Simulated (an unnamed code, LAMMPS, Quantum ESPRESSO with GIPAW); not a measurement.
# What 39K NMR sees in a model germanate glass

The model is a germanate glass of 39 atoms, Ge7K6Li6O20, relaxed by DFT.

```xyz
39
Lattice="8.8847 0.3526 -0.0435 0.3526 8.5977 0.3780 -0.0435 0.3780 8.0342" Properties=species:S:1:pos:R:3 pbc="T T T"
Ge    2.0093    6.8607    1.9057
Ge    6.3943    1.2020    6.2225
Ge    6.5426    4.6337    2.6387
Ge    8.2826    1.0858    1.7855
Ge    4.6483    2.7189    0.5666
Ge    2.5349    5.5457    7.3022
Ge    8.8435    2.6359    4.3832
K     4.2497    3.5841    5.0205
K     5.2343    7.5582    1.2352
K     7.5054    7.3366    4.5472
K     1.3809    2.1983    7.4370
K     7.3852    4.6120    7.0646
K     2.7210   -0.0108    5.2644
Li    2.3110    0.9198    2.3326
Li    1.5777    4.8264    4.4128
Li    8.0081    7.5547    8.7052
Li    9.2291    4.5735    1.4037
Li    5.9782   10.0640    3.4221
Li    3.8704    6.3236    4.0210
O     2.8578    6.6625    0.2794
O     3.4987    1.5437    1.0657
O     0.7035    8.0141    1.3254
O     4.0208    4.5192    7.6811
O     5.5092    3.2069    2.0935
O     7.7068    3.9302    3.8813
O     1.0013    4.8585    7.6798
O     5.3009    1.1751    4.8494
O     3.1128    7.7112    2.9812
O     7.0205    8.2213    7.2549
O     1.5103    2.9393    4.8523
O     1.4100    5.4032    2.6320
O     2.7762    5.9136    5.5906
O     8.5706    2.6484    1.1260
O     6.7555    0.3465    2.1113
O     0.3542    0.8259    3.4260
O     5.5277    5.6119    3.6670
O     5.7552    2.5061    7.3455
O     7.3674    5.4884    1.3764
O     8.0334    1.9674    5.8540
```

Atoms are numbered through the whole cell, in this order.

```csv
atom,surroundings,mean bond (Å)
K8,K[7],2.862
K9,K[7],2.841
K10,K[5],2.948
K11,K[6],2.735
K12,K[7],2.930
K13,K[6],2.964
```

**Question.** What NMR parameters does DFT with PBE give for these sites (GIPAW shieldings, PAW field gradients)?

σ_iso holds no macroscopic shape term. C_Q is for 39K.

```csv
atom,σ_iso (ppm),span (ppm),C_Q (MHz),η_Q
K8,1140.3,87.8,-3.62,0.57
K9,1137.3,78.3,-3.59,0.71
K10,1187.2,44.4,2.69,0.71
K11,1123.3,76.0,-2.83,0.99
K12,1173.3,54.2,-3.36,0.64
K13,1191.3,49.7,-3.01,0.71
```

The 39K shift (read from the shieldings) falls as the mean bond lengthens (correlation -0.95 over 6 atoms). The shares of structural units belong to this one small cell, cooled at 20 K/ps, and are not those of a real glass; strain and the lack of motion tend to raise C_Q of tetrahedral and modifier sites. The response used a single k-point, (¼, ¼, ¼). In tests on three oxide cells of about 25 atoms that left errors of 1 to 3.5 ppm on Si and Al, under 1 ppm on B, Li and H and 5 to 12 ppm on O (r.m.s., against a shifted 2×2×2 mesh); other nuclei were not tested. Spans missed by up to 10 ppm on Si and Al and by tens of ppm on O, so none are given for anions.

Simulated data, not a measurement (program: the unnamed code and Quantum ESPRESSO with GIPAW).

Wall times in the study that this comes from, which may hold more runs than are used here (PBE, K6Li6Ge7O20, 39 atoms), on shared hosts:

| program | run | k-mesh | cutoff | hardware | wall time |
| --- | --- | --- | --- | --- | --- |
| unnamed code | SCF and fields at the nuclei | 2×2×2 | 420 eV | 4 threads of Arm Neoverse V2 | 27 s |

Each time is that of one step. Some steps read the files of earlier runs, which need not all be listed here.

[Logs are printed without paths, hosts, clocks, repeated set-up lines and the standing remarks that a program may print on its own settings, such as how far it seeks lower states.]

[Hosts, paths, dates, database ids (printed as entryN), source tags and the programs' standing remarks are cut or masked in the printed files.]

[Where a shifted k mesh is named, it is that of the shielding runs; field gradients and relaxations by the unnamed code can have run on the unshifted mesh.]

[This study's Quantum ESPRESSO runs used a patched development version (8.0dev).]
